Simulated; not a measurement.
# VBiO4 (I4_1/a): the gap under strain at three levels

Wanted: gap changes of VBiO4 (I4_1/a) under several strains (per length; ions relaxed at each).

Main program and level: unnamed code; a semilocal functional, HSE06 and G0W0, plane waves, PAW.

This is a report of a sequence of runs, with most program output left out.

### 1. The structure

Symmetry: I4_1/a, No. 88, tetragonal system. Conventional cell: a = 5.122 Å, b = 5.122 Å, c = 11.592 Å, α = 90.00°, β = 90.00°, γ = 90.00°. Nearest to V lie 4 O at 1.73 Å. Nearest to Bi lie 8 O at 2.42 to 2.47 Å. Nearest to O lie 1 V at 1.73 Å and 2 Bi at 2.42 to 2.47 Å. Farther neighbours and most contacts between anions are not listed.

The start is the Materials Project's (PBE, PBE+U or r2SCAN) relaxed structure. Spin-orbit coupling is left out unless a step names it.

### 2. Unstrained: relaxing the ions

Gaps follow bond lengths, so the structure is brought to rest first.

This step: DFT, PBE, plane waves, PAW; PAW set soft_1.

Contents of input.yaml:

```yaml
crystal:
  lattice:
    - [-2.56105292, 2.56105292, 5.7960647]
    - [2.56105292, -2.56105292, 5.7960647]
    - [2.56105292, 2.56105292, -5.7960647]
  atoms:
    - { symbol: V, position: [0.5, 0.5, 0.0] }
    - { symbol: V, position: [0.25, 0.75, 0.5] }
    - { symbol: Bi, position: [0.0, 0.0, 0.0] }
    - { symbol: Bi, position: [0.75, 0.25, 0.5] }
    - { symbol: O, position: [0.17085109, 0.56190276, 0.89100626] }
    - { symbol: O, position: [0.31190276, 0.9208965, 0.89105167] }
    - { symbol: O, position: [0.02984483, 0.42085109, 0.10894833] }
    - { symbol: O, position: [0.6708965, 0.27984483, 0.10899374] }
    - { symbol: O, position: [0.0791035, 0.97015517, 0.39100626] }
    - { symbol: O, position: [0.72015517, 0.82914891, 0.39105167] }
    - { symbol: O, position: [0.57914891, 0.68809724, 0.60899374] }
    - { symbol: O, position: [0.43809724, 0.3291035, 0.60894833] }
kpoints:
  mp_grid: { grid: [6, 6, 6] }
hamiltonian:
  xc: pbe
  pseudopotentials: { kind: paw, paw: { folder: soft_1 } }
scf:
  occupations: { method: fermi_dirac, width: 0.02 }
relax:
  f_tol: 0.01
```

Run with:

```console
$ dft run input.yaml --threads 3 --pin off --max-ram 92160MiB --backend cuda --events-out ev --progress --plain --runs-dir out --devices 1 --max-vram 13GiB
```

It took 11 s on 1 × NVIDIA H100 80GB HBM3 (shared by 6 runs) with 3 threads of AMD EPYC 7R13 (Zen 3), shared host; peak memory 0.98 GiB.

The steps of the relaxation:

| step | energy less that of the first step (eV) | largest force component (eV/Å) |
| --- | --- | --- |
| 1 | 0.0000 | 0.1034 |
| 2 | -0.0019 | 0.0304 |
| 3 | -0.0022 | 0.0066 |

Forces are held to the 8 operations that the run works with; a distortion that breaks them can't arise in this run.

### 3. Unstrained: PBE

Contents of input.yaml:

```yaml
crystal:
  lattice:
    - [-2.56105292, 2.56105292, 5.7960647]
    - [2.56105292, -2.56105292, 5.7960647]
    - [2.56105292, 2.56105292, -5.7960647]
  atoms:
    - { symbol: V, position: [0.5, 0.5, 0.0] }
    - { symbol: V, position: [0.25, 0.75, 0.5] }
    - { symbol: Bi, position: [0.0, 0.0, 0.0] }
    - { symbol: Bi, position: [0.75, 0.25, 0.5] }
    - { symbol: O, position: [0.1711996351, 0.5604535023, 0.8903801152] }
    - { symbol: O, position: [0.3104535023, 0.920073387, 0.8892538672] }
    - { symbol: O, position: [0.0308195198, 0.4211996351, 0.1107461328] }
    - { symbol: O, position: [0.670073387, 0.2808195198, 0.1096198848] }
    - { symbol: O, position: [0.079926613, 0.9691804802, 0.3903801152] }
    - { symbol: O, position: [0.7191804802, 0.8288003649, 0.3892538672] }
    - { symbol: O, position: [0.5788003649, 0.6895464977, 0.6096198848] }
    - { symbol: O, position: [0.4395464977, 0.329926613, 0.6107461328] }
kpoints:
  mp_grid: { grid: [6, 6, 6] }
  band_path:
    path:
      - [0.0, 0.0, 0.0]
      - [0.0, 0.0, 0.5]
      - [0.25, 0.25, 0.25]
      - [0.0, 0.5, 0.0]
      - [0.5, 0.5, -0.5]
      - [0.29881021, 0.70118979, -0.29881021]
      - [-0.29881021, 0.29881021, 0.29881021]
      - [-0.09762042, 0.09762042, 0.5]
      - [0.0, 0.0, 0.35]
      - [0.1666666667, -0.1666666667, -0.3333333333]
      - [-0.239048168, 0.239048168, 0.239048168]
    npoints: 1
hamiltonian:
  xc: pbe
  pseudopotentials: { kind: paw, paw: { folder: soft_1 } }
scf:
  occupations: { method: fermi_dirac, width: 0.02 }
  n_extra_bands: 8
output:
  eigenvalues: true
  forces: true
  stress: true
```

It took 9.9 s on 1 × NVIDIA H100 80GB HBM3 (shared by 6 runs) with 3 threads; peak memory 0.98 GiB; 12 s of CPU time.

This step gave:

- pressure: 4.391 GPa
- gap: 2.150 eV
- valence top at: k = (0.000, 0.000, 0.333)
- conduction bottom at: k = (-0.239, 0.239, 0.239)
- least direct gap: 2.230 eV

The gap is indirect, with the least direct gap 0.08 eV higher. The pressure of 4 GPa says that this functional would expand the cell; it is kept.

### 4. Unstrained: G0W0

Now the one-shot GW correction: screening in the RPA, then the self-energy of the levels asked for. This step takes PAW set soft_1 files.

This step: G0W0 on PBE, plane waves, PAW; PAW set soft_1.

input.yaml, the sections that differ from step 3:

```yaml
kpoints:
  mp_grid: { grid: [4, 4, 4] }
scf:
  occupations: { method: fixed }
gw:
  n_empty_bands: 571
  ecut_chi: 140
  qp_bands: [v4, c4]
  qp_kpoints: band_edges
  screening: { model: contour_deformation }
# crystal, hamiltonian: as in step 3
# output: removed
```

It took 81 s on 1 × NVIDIA H100 80GB HBM3 (shared by 6 runs) with 3 threads; peak memory 2.4 GiB; 2.2 min of CPU time.

Numbers from this step:

| Property | Result |
| --- | --- |
| bands summed | 623 |
| RPA ε∞ on this mesh (eigenvalues) | 6.068, 7.199, 7.199 |
| plane waves in the screening matrix | 559 |
| q-points in the mesh | 64 |
| G0W0 gap on the mesh | 3.569 eV |
| k of the valence top | 0.25, -0.25, 0.25 |
| k of the conduction bottom | 0, -0.5, 0 |
| starting gap on the mesh | 2.256 eV |
| Z at the valence top | 0.7349 |
| Z at the conduction bottom | 0.7179 |
| least direct G0W0 gap on the computed points | 3.569 eV |

The gap on the mesh goes from 2.26 eV to 3.57 eV, a correction of +1.31 eV. Between the two edge states, bare exchange in place of the xc potential would open the gap by 10.43 eV, and correlation takes back 9.13 eV. The start differs from the 2.15 eV found before because this mesh misses an edge.

### 5. Unstrained: HSE06

The screened hybrid is the usual rung above semilocal functionals: a quarter of exact exchange, cut off beyond a few ångström.

This step: DFT, HSE06, plane waves, PAW; PAW set soft_1.

Changes to input.yaml since step 4:

```diff
@@ -20,4 +20,18 @@
   mp_grid: { grid: [4, 4, 4] }
+  band_path:
+    path:
+      - [0.0, 0.0, 0.0]
+      - [0.0, 0.0, 0.5]
+      - [0.25, 0.25, 0.25]
+      - [0.0, 0.5, 0.0]
+      - [0.5, 0.5, -0.5]
+      - [0.29881021, 0.70118979, -0.29881021]
+      - [-0.29881021, 0.29881021, 0.29881021]
+      - [-0.09762042, 0.09762042, 0.5]
+      - [0.0, 0.0, 0.35]
+      - [0.1666666667, -0.1666666667, -0.3333333333]
+      - [-0.239048168, 0.239048168, 0.239048168]
+    npoints: 1
 hamiltonian:
-  xc: pbe
+  xc: hse06
   pseudopotentials: { kind: paw, paw: { folder: soft_1 } }
@@ -25,7 +39,8 @@
   occupations: { method: fixed }
-gw:
-  n_empty_bands: 571
-  ecut_chi: 140
-  qp_bands: [v4, c4]
-  qp_kpoints: band_edges
-  screening: { model: contour_deformation }
+  n_extra_bands: 8
+output:
+  eigenvalues: true
+  write_density: true
+  write_potential: true
+  elf: true
+  volumetric_format: npy
```

The job ended after 71 s (1 × NVIDIA H100 80GB HBM3 (shared by 6 runs) with 3 threads; peak memory 1.9 GiB; 2.4 min of CPU time).

This step gave:

```yaml
gap: 3.254 eV
valence_top_at: k = (0.000, 0.000, 0.350)
conduction_bottom_at: k = (-0.239, 0.239, 0.239)
least_direct_gap: 3.346 eV
exact_exchange_fraction: 0.25
```

The gap stands +1.10 eV against PBE.

### 6. Hydrostatic -1.5 %: relaxing the ions

This step: DFT, PBE, plane waves, PAW; PAW set soft_1.

The cell differs from the one that the last finished run ended in (a 6.835 → 6.732 Å, b 6.835 → 6.732 Å, c 6.835 → 6.732 Å).

Contents of input.yaml:

```yaml
crystal:
  lattice:
    - [-2.5226371262, 2.5226371262, 5.7091237295]
    - [2.5226371262, -2.5226371262, 5.7091237295]
    - [2.5226371262, 2.5226371262, -5.7091237295]
  atoms:
    - { symbol: V, position: [0.5, 0.5, 0.0] }
    - { symbol: V, position: [0.25, 0.75, 0.5] }
    - { symbol: Bi, position: [0.0, 0.0, 0.0] }
    - { symbol: Bi, position: [0.75, 0.25, 0.5] }
    - { symbol: O, position: [0.1711996351, 0.5604535023, 0.8903801152] }
    - { symbol: O, position: [0.3104535023, 0.920073387, 0.8892538672] }
    - { symbol: O, position: [0.0308195198, 0.4211996351, 0.1107461328] }
    - { symbol: O, position: [0.670073387, 0.2808195198, 0.1096198848] }
    - { symbol: O, position: [0.079926613, 0.9691804802, 0.3903801152] }
    - { symbol: O, position: [0.7191804802, 0.8288003649, 0.3892538672] }
    - { symbol: O, position: [0.5788003649, 0.6895464977, 0.6096198848] }
    - { symbol: O, position: [0.4395464977, 0.329926613, 0.6107461328] }
kpoints:
  mp_grid: { grid: [6, 6, 6] }
hamiltonian:
  xc: pbe
  pseudopotentials: { kind: paw, paw: { folder: soft_1 } }
scf:
  occupations: { method: fermi_dirac, width: 0.02 }
relax:
  f_tol: 0.01
```

The job ended after 17 s (1 × NVIDIA H100 80GB HBM3 (shared by 6 runs) with 3 threads; peak memory 0.98 GiB; 34 s of CPU time).

Relaxation path:

| step | energy less that of the first step (eV) | largest force component (eV/Å) |
| --- | --- | --- |
| 1 | 0.0000 | 0.4553 |
| 2 | -0.0385 | 0.1643 |
| 3 | -0.0452 | 0.0112 |
| 4 | -0.0452 | 0.0031 |

Forces are held to the 8 operations that the run works with; a distortion that breaks them can't arise in this run.

The atoms that moved most (Å):

| atom | dx | dy | dz | length |
| --- | --- | --- | --- | --- |
| O6 | 0.001 | 0.018 | -0.017 | 0.024 |
| O9 | 0.018 | -0.001 | 0.017 | 0.024 |
| O10 | 0.001 | 0.018 | 0.017 | 0.024 |
| O7 | -0.001 | -0.018 | -0.017 | 0.024 |
| O12 | -0.001 | -0.018 | 0.017 | 0.024 |
| O5 | 0.018 | -0.001 | -0.017 | 0.024 |
| O8 | -0.018 | 0.001 | -0.017 | 0.024 |
| O11 | -0.018 | 0.001 | 0.017 | 0.024 |

### 7. Hydrostatic -1.5 %: PBE

Contents of input.yaml:

```yaml
crystal:
  lattice:
    - [-2.5226371262, 2.5226371262, 5.7091237295]
    - [2.5226371262, -2.5226371262, 5.7091237295]
    - [2.5226371262, 2.5226371262, -5.7091237295]
  atoms:
    - { symbol: V, position: [0.5, 0.5, 0.0] }
    - { symbol: V, position: [0.25, 0.75, 0.5] }
    - { symbol: Bi, position: [0.0, 0.0, 0.0] }
    - { symbol: Bi, position: [0.75, 0.25, 0.5] }
    - { symbol: O, position: [0.1696421476, 0.5624767965, 0.8937604388] }
    - { symbol: O, position: [0.3124767965, 0.9187163578, 0.8928346489] }
    - { symbol: O, position: [0.0258817088, 0.4196421476, 0.1071653511] }
    - { symbol: O, position: [0.6687163578, 0.2758817088, 0.1062395612] }
    - { symbol: O, position: [0.0812836422, 0.9741182912, 0.3937604388] }
    - { symbol: O, position: [0.7241182912, 0.8303578524, 0.3928346489] }
    - { symbol: O, position: [0.5803578524, 0.6875232035, 0.6062395612] }
    - { symbol: O, position: [0.4375232035, 0.3312836422, 0.6071653511] }
kpoints:
  mp_grid: { grid: [6, 6, 6] }
  band_path:
    path:
      - [0.0, 0.0, 0.0]
      - [0.0, 0.0, 0.5]
      - [0.25, 0.25, 0.25]
      - [0.0, 0.5, 0.0]
      - [0.5, 0.5, -0.5]
      - [0.29881021, 0.70118979, -0.29881021]
      - [-0.29881021, 0.29881021, 0.29881021]
      - [-0.09762042, 0.09762042, 0.5]
      - [0.0, 0.0, 0.35]
      - [0.1666666667, -0.1666666667, -0.3333333333]
      - [-0.239048168, 0.239048168, 0.239048168]
    npoints: 1
hamiltonian:
  xc: pbe
  pseudopotentials: { kind: paw, paw: { folder: soft_1 } }
scf:
  occupations: { method: fermi_dirac, width: 0.02 }
  n_extra_bands: 8
output:
  eigenvalues: true
  forces: true
  stress: true
```

Run time: 14 s. Hardware: 1 × NVIDIA H100 80GB HBM3 (shared by 6 runs) with 3 threads; peak memory 0.95 GiB; 16 s of CPU time.

This step gave:

| Property | Result |
| --- | --- |
| pressure | 11.63 GPa |
| gap | 1.996 eV |
| valence top at | k = (0.000, 0.000, 0.350) |
| conduction bottom at | k = (0.167, -0.167, -0.333) |
| least direct gap | 2.087 eV |

The gap is indirect, with the least direct gap 0.09 eV higher. The pressure of 12 GPa says that this functional would expand the cell; it is kept.

### 8. Hydrostatic -1.5 %: G0W0

This step: G0W0 on PBE, plane waves, PAW; PAW set soft_1.

input.yaml, the sections that differ from step 7:

```yaml
kpoints:
  mp_grid: { grid: [4, 4, 4] }
scf:
  occupations: { method: fixed }
gw:
  n_empty_bands: 571
  ecut_chi: 140
  qp_bands: [v4, c4]
  qp_kpoints: band_edges
  screening: { model: contour_deformation }
# crystal, hamiltonian: as in step 7
# output: removed
```

Elapsed: 64 s, on 1 × NVIDIA H100 80GB HBM3 (shared by 6 runs) with 3 threads; peak memory 2.3 GiB; 1.8 min of CPU time.

Numbers from this step:

| Item | Value |
| --- | --- |
| bands summed | 623 |
| RPA ε∞ on this mesh (eigenvalues) | 6.252, 7.539, 7.539 |
| plane waves in the screening matrix | 559 |
| G0W0 gap on the mesh | 3.401 eV |
| k of the valence top | 0.25, -0.25, 0.25 |
| k of the conduction bottom | 0, -0.5, 0 |
| starting gap on the mesh | 2.109 eV |
| least direct G0W0 gap on the computed points | 3.403 eV |

The gap on the mesh goes from 2.11 eV to 3.40 eV, a correction of +1.29 eV. Between the two edge states, bare exchange in place of the xc potential would open the gap by 10.20 eV, and correlation takes back 8.91 eV. The start differs from the 2.00 eV found before because this mesh misses an edge.

### 9. Hydrostatic -1.5 %: HSE06

This step: DFT, HSE06, plane waves, PAW; PAW set soft_1.

Changes to input.yaml since step 8:

```diff
@@ -20,4 +20,18 @@
   mp_grid: { grid: [4, 4, 4] }
+  band_path:
+    path:
+      - [0.0, 0.0, 0.0]
+      - [0.0, 0.0, 0.5]
+      - [0.25, 0.25, 0.25]
+      - [0.0, 0.5, 0.0]
+      - [0.5, 0.5, -0.5]
+      - [0.29881021, 0.70118979, -0.29881021]
+      - [-0.29881021, 0.29881021, 0.29881021]
+      - [-0.09762042, 0.09762042, 0.5]
+      - [0.0, 0.0, 0.35]
+      - [0.1666666667, -0.1666666667, -0.3333333333]
+      - [-0.239048168, 0.239048168, 0.239048168]
+    npoints: 1
 hamiltonian:
-  xc: pbe
+  xc: hse06
   pseudopotentials: { kind: paw, paw: { folder: soft_1 } }
@@ -25,7 +39,8 @@
   occupations: { method: fixed }
-gw:
-  n_empty_bands: 571
-  ecut_chi: 140
-  qp_bands: [v4, c4]
-  qp_kpoints: band_edges
-  screening: { model: contour_deformation }
+  n_extra_bands: 8
+output:
+  eigenvalues: true
+  write_density: true
+  write_potential: true
+  elf: true
+  volumetric_format: npy
```

The job ended after 63 s (1 × NVIDIA H100 80GB HBM3 (shared by 6 runs) with 3 threads; peak memory 1.9 GiB; 2.1 min of CPU time).

This step gave:

* gap: 3.054 eV
* valence top at: k = (0.000, 0.000, 0.350)
* conduction bottom at: k = (0.167, -0.167, -0.333)
* least direct gap: 3.153 eV

The gap stands +1.06 eV against PBE.

### 10. Hydrostatic +3.0 %: relaxing the ions

This step: DFT, PBE, plane waves, PAW; PAW set soft_1.

The cell differs from the one that the last finished run ended in (a 6.732 → 7.040 Å, b 6.732 → 7.040 Å, c 6.732 → 7.040 Å).

Contents of input.yaml:

```yaml
crystal:
  lattice:
    - [-2.6378845076, 2.6378845076, 5.969946641]
    - [2.6378845076, -2.6378845076, 5.969946641]
    - [2.6378845076, 2.6378845076, -5.969946641]
  atoms:
    - { symbol: V, position: [0.5, 0.5, 0.0] }
    - { symbol: V, position: [0.25, 0.75, 0.5] }
    - { symbol: Bi, position: [0.0, 0.0, 0.0] }
    - { symbol: Bi, position: [0.75, 0.25, 0.5] }
    - { symbol: O, position: [0.1711996351, 0.5604535023, 0.8903801152] }
    - { symbol: O, position: [0.3104535023, 0.920073387, 0.8892538672] }
    - { symbol: O, position: [0.0308195198, 0.4211996351, 0.1107461328] }
    - { symbol: O, position: [0.670073387, 0.2808195198, 0.1096198848] }
    - { symbol: O, position: [0.079926613, 0.9691804802, 0.3903801152] }
    - { symbol: O, position: [0.7191804802, 0.8288003649, 0.3892538672] }
    - { symbol: O, position: [0.5788003649, 0.6895464977, 0.6096198848] }
    - { symbol: O, position: [0.4395464977, 0.329926613, 0.6107461328] }
kpoints:
  mp_grid: { grid: [6, 6, 6] }
hamiltonian:
  xc: pbe
  pseudopotentials: { kind: paw, paw: { folder: soft_1 } }
scf:
  occupations: { method: fermi_dirac, width: 0.02 }
relax:
  f_tol: 0.01
```

Elapsed: 21 s, on 1 × NVIDIA H100 80GB HBM3 (shared by 6 runs) with 3 threads; peak memory 0.98 GiB.

Step by step:

| step | energy less that of the first step (eV) | largest force component (eV/Å) |
| --- | --- | --- |
| 1 | 0.0000 | 0.7484 |
| 2 | -0.1377 | 0.3093 |
| 3 | -0.1581 | 0.0359 |
| 4 | -0.1584 | 0.0127 |
| 5 | -0.1589 | 0.0006 |

The run keeps the 8 symmetry operations that it works with, so distortions that break them were not tested.

The atoms that moved most (Å):

| atom | dx | dy | dz | length |
| --- | --- | --- | --- | --- |
| O8 | 0.023 | -0.011 | 0.032 | 0.041 |
| O7 | 0.011 | 0.023 | 0.032 | 0.041 |
| O11 | 0.023 | -0.011 | -0.032 | 0.041 |
| O12 | 0.011 | 0.023 | -0.032 | 0.041 |
| O5 | -0.023 | 0.011 | 0.032 | 0.041 |
| O9 | -0.023 | 0.011 | -0.032 | 0.041 |
| O6 | -0.011 | -0.023 | 0.032 | 0.041 |
| O10 | -0.011 | -0.023 | -0.032 | 0.041 |

Final coordinates:

```cif
data_structure
_symmetry_space_group_name_H-M 'P 1'
_symmetry_Int_Tables_number 1
_cell_length_a 7.0397
_cell_length_b 7.0397
_cell_length_c 7.0397
_cell_angle_alpha 135.986
_cell_angle_beta 135.986
_cell_angle_gamma 64.001
_cell_volume 166.17
loop_
_atom_site_label
_atom_site_type_symbol
_atom_site_fract_x
_atom_site_fract_y
_atom_site_fract_z
_atom_site_occupancy
V1 V 0.50000 0.50000 0.00000 1
V2 V 0.25000 0.75000 0.50000 1
Bi3 Bi 0.00000 0.00000 0.00000 1
Bi4 Bi 0.75000 0.25000 0.50000 1
O5 O 0.17599 0.55887 0.88817 1
O6 O 0.30887 0.92070 0.88288 1
O7 O 0.03782 0.42599 0.11712 1
O8 O 0.67070 0.28782 0.11183 1
O9 O 0.07930 0.96218 0.38817 1
O10 O 0.71218 0.82401 0.38288 1
O11 O 0.57401 0.69113 0.61183 1
O12 O 0.44113 0.32930 0.61712 1
```

### 11. Hydrostatic +3.0 %: PBE

Contents of input.yaml:

```yaml
crystal:
  lattice:
    - [-2.6378845076, 2.6378845076, 5.969946641]
    - [2.6378845076, -2.6378845076, 5.969946641]
    - [2.6378845076, 2.6378845076, -5.969946641]
  atoms:
    - { symbol: V, position: [0.5, 0.5, 0.0] }
    - { symbol: V, position: [0.25, 0.75, 0.5] }
    - { symbol: Bi, position: [0.0, 0.0, 0.0] }
    - { symbol: Bi, position: [0.75, 0.25, 0.5] }
    - { symbol: O, position: [0.1759901861, 0.5588723467, 0.8881683647] }
    - { symbol: O, position: [0.3088723467, 0.920703982, 0.8828821606] }
    - { symbol: O, position: [0.0378218214, 0.4259901861, 0.1171178394] }
    - { symbol: O, position: [0.670703982, 0.2878218214, 0.1118316353] }
    - { symbol: O, position: [0.079296018, 0.9621781786, 0.3881683647] }
    - { symbol: O, position: [0.7121781786, 0.8240098139, 0.3828821606] }
    - { symbol: O, position: [0.5740098139, 0.6911276533, 0.6118316353] }
    - { symbol: O, position: [0.4411276533, 0.329296018, 0.6171178394] }
kpoints:
  mp_grid: { grid: [6, 6, 6] }
  band_path:
    path:
      - [0.0, 0.0, 0.0]
      - [0.0, 0.0, 0.5]
      - [0.25, 0.25, 0.25]
      - [0.0, 0.5, 0.0]
      - [0.5, 0.5, -0.5]
      - [0.29881021, 0.70118979, -0.29881021]
      - [-0.29881021, 0.29881021, 0.29881021]
      - [-0.09762042, 0.09762042, 0.5]
      - [0.0, 0.0, 0.35]
      - [0.1666666667, -0.1666666667, -0.3333333333]
      - [-0.239048168, 0.239048168, 0.239048168]
    npoints: 1
hamiltonian:
  xc: pbe
  pseudopotentials: { kind: paw, paw: { folder: soft_1 } }
scf:
  occupations: { method: fermi_dirac, width: 0.02 }
  n_extra_bands: 8
output:
  eigenvalues: true
  forces: true
  stress: true
  write_density: true
  write_potential: true
  elf: true
  volumetric_format: npy
```

Run time: 10 s. Hardware: 1 × NVIDIA H100 80GB HBM3 (shared by 6 runs) with 3 threads; peak memory 1.1 GiB.

This step gave:

```
pressure             : -6.161 GPa
gap                  : 2.344 eV
valence top at       : k = (0.000, 0.000, 0.333)
conduction bottom at : k = (-0.239, 0.239, 0.239)
least direct gap     : 2.401 eV
```

The gap is indirect, with the least direct gap 0.06 eV higher. The pressure of -6 GPa says that this functional would shrink the cell; it is kept.

[end of part 1 of 3]

[Paths, hosts, dates, memory and timing lines, banners, echoed tables and standing remarks are left out of the program output.]

[Logs are printed without paths, hosts, clocks, repeated set-up lines and the standing remarks that a program may print on its own settings, such as how far it seeks lower states.]

[Runs of the session that timed out or met a known fault of the program may be left out.]

[Cells called generated may have been cut or substituted from an entry of the Crystallography Open Database or the Materials Project.]

[Hosts, paths, dates, database ids (printed as entryN), source tags and the programs' standing remarks are cut or masked in the printed files.]
